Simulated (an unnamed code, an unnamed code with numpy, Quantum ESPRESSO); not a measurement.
# Quantum ESPRESSO and the unnamed code on the carriers of TiO2 (invented, CdI2 type), part 2 of 2

Wanted: the same band-edge quantities of TiO2 (invented, CdI2 type) from two programs at one cell.

Quantum ESPRESSO 7.5 and the unnamed code; DFT PBE, scalar-relativistic, plane waves, GBRV ultrasoft pseudopotentials (the session's first sound run).

So far, bulk modulus (GPa): step 6 (deformation potentials, Quantum ESPRESSO) 2.2.

## Step 10: Effective masses, the unnamed code

The input, input.yaml:

```yaml
crystal:
  lattice:
    - [2.9907468134, 3.0e-10, 0.0]
    - [-1.4953734069, 2.5900627165, 0.0]
    - [0.0, 0.0, 5.496738145]
  atoms:
    - { symbol: Ti, position: [0.0, 0.0, 0.0] }
    - { symbol: O, position: [0.3333333333, 0.6666666667, 0.1754543007] }
    - { symbol: O, position: [0.6666666667, 0.3333333333, 0.8245456993] }
kpoints:
  mp_grid: { grid: [9, 9, 4] }
hamiltonian:
  xc: pbe
  pseudopotentials: { kind: paw, paw: { folder: soft_1 } }
scf:
  occupations: { method: gaussian, width: 0.01 }
  n_extra_bands: 9
output:
  eigenvalues: true
  eigenstates:
    kpoints:
      - [0.0, 0.0, -0.5]
      - [0.003807937, -0.001903969, -0.5]
      - [0.0, 0.00329777, -0.5]
      - [0.0, 0.0, -0.493001336]
      - [0.002692618, 0.000985567, -0.5]
      - [0.002692618, -0.003678185, -0.5]
      - [0.002692618, -0.001346309, -0.495051197]
      - [0.002692618, -0.001346309, -0.504948803]
      [... 257 more points cut here ...]
checkpoint:
  read: start.run
  write: ck
  compress: false
  write_wavefunctions: false
  write_every: 100000
```

The run is started by

```
$ dft run input.yaml --threads 4 --pin off --max-ram 9216MiB --backend cpu --events-out ev --progress --plain --runs-dir out
```

Run time: 1.7 s. Hardware: 4 threads of Intel Xeon Platinum 8488C (Sapphire Rapids), shared host; peak memory 0.48 GiB.

Numbers from this step:

```yaml
gap: 2.637 eV
least_direct_gap_at_the_extrema: 2.883 eV
```

Principal masses from central differences at 0.008 and 0.03 1/Å; none where several bands meet, where no mass tensor could be fitted or where the gap at the point is too small for a parabola. Band extrema:

```
      band     point      k1      k2    k3  valleys in the zone  degeneracy  E - E_VBM (eV)  direct gap there (eV)  m1 (m_e)  m2 (m_e)  m3 (m_e)  DOS mass of one valley (m_e)  conductivity mass (m_e)  non-parabolicity (1/eV)
conduction         A       0       0  -0.5                    1           2           2.637                  2.887         -         -         -                             -                        -                        -
conduction         K  0.3333  0.3333     0                    2           1           2.826                  3.936      1.78      1.78      14.1                          3.54                     2.51                        -
conduction         L       0    -0.5  -0.5                    3           1           2.879                   3.51      1.81      2.25      41.2                          5.51                     2.94                        -
   valence  Γ-K 0.41  0.1379  0.1379     0                    6           1               0                  3.258       1.1      3.24      4.74                          2.57                      2.1                        -
   valence         Γ       0       0     0                    1           2         -0.2445                  2.883         -         -         -                             -                        -                        -
```

Cartesian directions of the cell. Directional masses, by row:

```
      band     point  branch from the edge  offset from the edge (eV)  m along 100 (m_e)  m along 010 (m_e)  m along 001 (m_e)  m along 110 (m_e)  m along 101 (m_e)  m along 011 (m_e)  m along 111 (m_e)
conduction         A                     1                          0               1.35               1.35                  -               1.35               2.68               2.71               2.01
conduction         A                     2                          0              0.853              0.851                  -              0.852                1.7               1.68               1.28
conduction         K                     1                          0               1.78               1.78               14.1               1.78               3.16               3.16               2.51
conduction         L                     1                          0               2.24               1.82               41.2               2.01               4.28               3.63               3.01
   valence  Γ-K 0.41                     1                          0               2.35               1.34               4.04               1.16               2.61               2.09               1.49
   valence         Γ                     1                          0               0.92              0.917                  -              0.918               1.82               1.85               1.36
   valence         Γ                     2                          0              0.407              0.407                  -              0.407              0.812              0.805              0.614
```

The refined gap is 2.637 eV, 41 meV under the value on the ground-state mesh, which misses an extremum.

## Step 11: Transport from the interpolated bands, the unnamed code

This step: DFT PBE, scalar-relativistic, plane waves, PAW; PAW set soft_1 (unnamed code with numpy post-processing).

This step gave:

```yaml
electron_density_of_states_mass_at_300_k: 6.66 m_e, all valleys; rough where light
gap_used: 2.637 eV
```

Mean of the diagonal. The Seebeck coefficient by n-type doping:

```
n-type doping (cm^-3)  300 K (μV/K)  600 K (μV/K)  900 K (μV/K)
               1.0e17          -907         -1016         -1066
               1.0e18          -708          -818          -867
               3.0e18          -614          -723          -773
               1.0e19          -510          -620          -669
               3.0e19          -416          -525          -574
               1.0e20          -315          -422          -471
               3.0e20          -226          -329          -377
               1.0e21          -140          -230          -277
```

Mean of the diagonal. Table of Seebeck coefficient by p-type doping:

```
p-type doping (cm^-3)  300 K (μV/K)  600 K (μV/K)  900 K (μV/K)
               1.0e17           979          1047          1076
               1.0e18           781           848           877
               3.0e18           686           754           783
               1.0e19           582           650           679
               3.0e19           488           555           584
               1.0e20           385           451           480
               3.0e20           292           357           386
               1.0e21           194           254           282
```

Settings: bands on 18×18×8 points, 1506 star functions (5 a point), sums on 96×96×48; no shift of the gap.

## Step 12: Deformation potentials, the unnamed code

This step gave:

* modulus for uniform scaling (Voigt): 81.9 GPa
* conduction volume potential: 0.522 eV, from the deepest semicore band
* valence volume potential: 2.937 eV, from the deepest semicore band
* longitudinal constants: 295.9, 295.9, 3 GPa, along x, y and z of the run's Cartesian frame, ions relaxed
* effective acoustic potentials: 1.54, 3.28 eV, electrons and holes, as the scattering model takes them: the volume part, with a shear part where a uniaxial potential or b and d were obtained; below cubic symmetry the r.m.s. over the strain directions that were run, each counted once
* bulk modulus: 2.9 GPa
* volume deformation potential of the gap: -2.415 eV, dE_gap/dlnV

Central differences at +-0.005; hydro per unit volume strain; mean over a degenerate set; potential at the nuclei: smooth potential under a Gaussian of 0.2 Å, mean over atoms; neither reference gives absolute potentials. Deformation, by row:

```
strain        band     point  kx (Å⁻¹)  ky (Å⁻¹)  kz (Å⁻¹)  dE/d(strain), from the electrostatic potential at the nuclei (eV)  the same from the deepest semicore band (eV)  lowest branch less the mean (eV)  highest branch less the mean (eV)
 hydro  conduction         A         0         0    -0.572                                                             -0.808                                         0.522                                 0                                  0
 hydro  conduction         K    -1.401         0         0                                                             -2.389                                         -1.06                                 -                                  -
 hydro  conduction         L     -1.05     0.606    -0.572                                                              0.877                                         2.206                                 -                                  -
 hydro     valence  Γ-K 0.41    -0.579         0         0                                                              1.608                                         2.937                                 -                                  -
    xx  conduction         A         0         0    -0.572                                                             -1.218                                         0.773                            -2.043                              2.043
    xx  conduction         K    -1.401         0         0                                                             -3.675                                        -1.684                                 -                                  -
    xx  conduction         L     -1.05     0.606    -0.572                                                              1.592                                         3.583                                 -                                  -
    xx  conduction         L         0    -1.213    -0.572                                                              0.735                                         2.726                                 -                                  -
    xx     valence  Γ-K 0.41    -0.579         0         0                                                              2.505                                         4.495                                 -                                  -
    xx     valence  Γ-K 0.41     -0.29    -0.502         0                                                              2.682                                         4.673                                 -                                  -
    zz  conduction         A         0         0    -0.572                                                              0.016                                          0.02                                 0                                  0
    zz  conduction         K    -1.401         0         0                                                              0.189                                         0.193                                 -                                  -
    zz  conduction         L     -1.05     0.606    -0.572                                                              0.017                                         0.021                                 -                                  -
    zz     valence  Γ-K 0.41    -0.579         0         0                                                             -0.429                                        -0.426                                 -                                  -
```

One per cent more volume, by uniform scaling, moves the gap of 2.64 eV by -24 meV.

## Step 13: Zone-centre phonons and dielectric response, the unnamed code

The force constants come from the linear response of the density to a displacement.

This step: DFT PBE, scalar-relativistic, plane waves, PAW; PAW set soft_1 (unnamed code).

input.yaml, the sections that differ from step 10:

```yaml
scf:
  occupations: { method: fixed }
output:
  eigenvalues: true
phonons:
  method: dfpt
  dielectric: true
  rigid_motions: translations
# crystal, kpoints, hamiltonian: as in step 10
# checkpoint: removed
```

The job ended after 16 s (4 threads; peak memory 0.8 GiB).

This step gave:

```yaml
vbm_k: 0.1111, 0.1111, 0
cbm_k: 0, 0, -0.5
point_group: -3m
```

ε∞:

```
6.18 0.00 0.00
0.00 6.18 0.00
0.00 0.00 2.22
```

ε₀ (ions relaxed, fixed cell):

```
264.0   0.0   0.0
  0.0 264.0   0.0
  0.0   0.0   2.7
```

Born charge (rows field, columns displacement) (e), principal values of the symmetric part by kind of site:

```
atom  atoms with these values    low  middle   high   mean
 Ti1                        1   1.54    7.04   7.04   5.21
  O2                        2  -3.52   -3.52  -0.77  -2.60
```

In full for O2:

```
-3.52  0.00  0.00
 0.00 -3.52  0.00
 0.00  0.00 -0.77
```

The ions raise the dielectric constant from 4.86 to 177, as means over the axes. At Γ itself the modes leave out the LO-TO term; with it the longitudinal polar modes lie above their transverse partners.

## Step 14: What came out

```
gap                                     : 2.64 (Quantum ESPRESSO), 2.64 (unnamed code) eV
Seebeck, n-type 1e19 cm⁻³, 300 K        : -512 (Quantum ESPRESSO), -510 (unnamed code) µV/K
Seebeck, p-type 1e19 cm⁻³, 300 K        : 582 (Quantum ESPRESSO), 582 (unnamed code) µV/K
volume deformation potential of the gap : -2.42 (Quantum ESPRESSO), -2.42 (unnamed code) eV
bulk modulus                            : 2.2 (Quantum ESPRESSO), 2.9 (unnamed code) GPa
ε∞                                      : 4.86 (Quantum ESPRESSO), 4.86 (unnamed code)
static dielectric constant              : 156 (Quantum ESPRESSO), 177 (unnamed code)
```

The gaps differ by 2 meV. Among the quantities of the table that exceed 0.2 in their units, and the masses, the largest relative difference is in the bulk modulus (24 %), and the median over these 7 is 0.0 %. The programs use different potentials, which explains part of the differences. The dielectric responses stand on different k-meshes in the two programs, which bears on ε∞ and the Born charges. Potentials of a single edge depend on each program's reference level, so only differences of edges are ranked here. The runs shown took, of CPU time, 73 s in the unnamed code, on shared hosts. The structure was relaxed in Quantum ESPRESSO beforehand. The strained runs behind the potentials are not shown. Semilocal functionals usually give gaps that are too small, and light masses that are too light along with them. The structure was built on a prototype and is not known to exist; its stability against other structures was not tested. Heavy hole masses rest on level differences of a few meV, which the changing plane-wave count disturbs at this cutoff; they can be off by a quarter.

[Launcher and loader lines and one remark on files are left out of these logs.]

[Logs are printed without paths, hosts, clocks, repeated set-up lines and the standing remarks that a program may print on its own settings, such as how far it seeks lower states.]

[Hosts, paths, dates, database ids (printed as entryN), source tags and the programs' standing remarks are cut or masked in the printed files.]
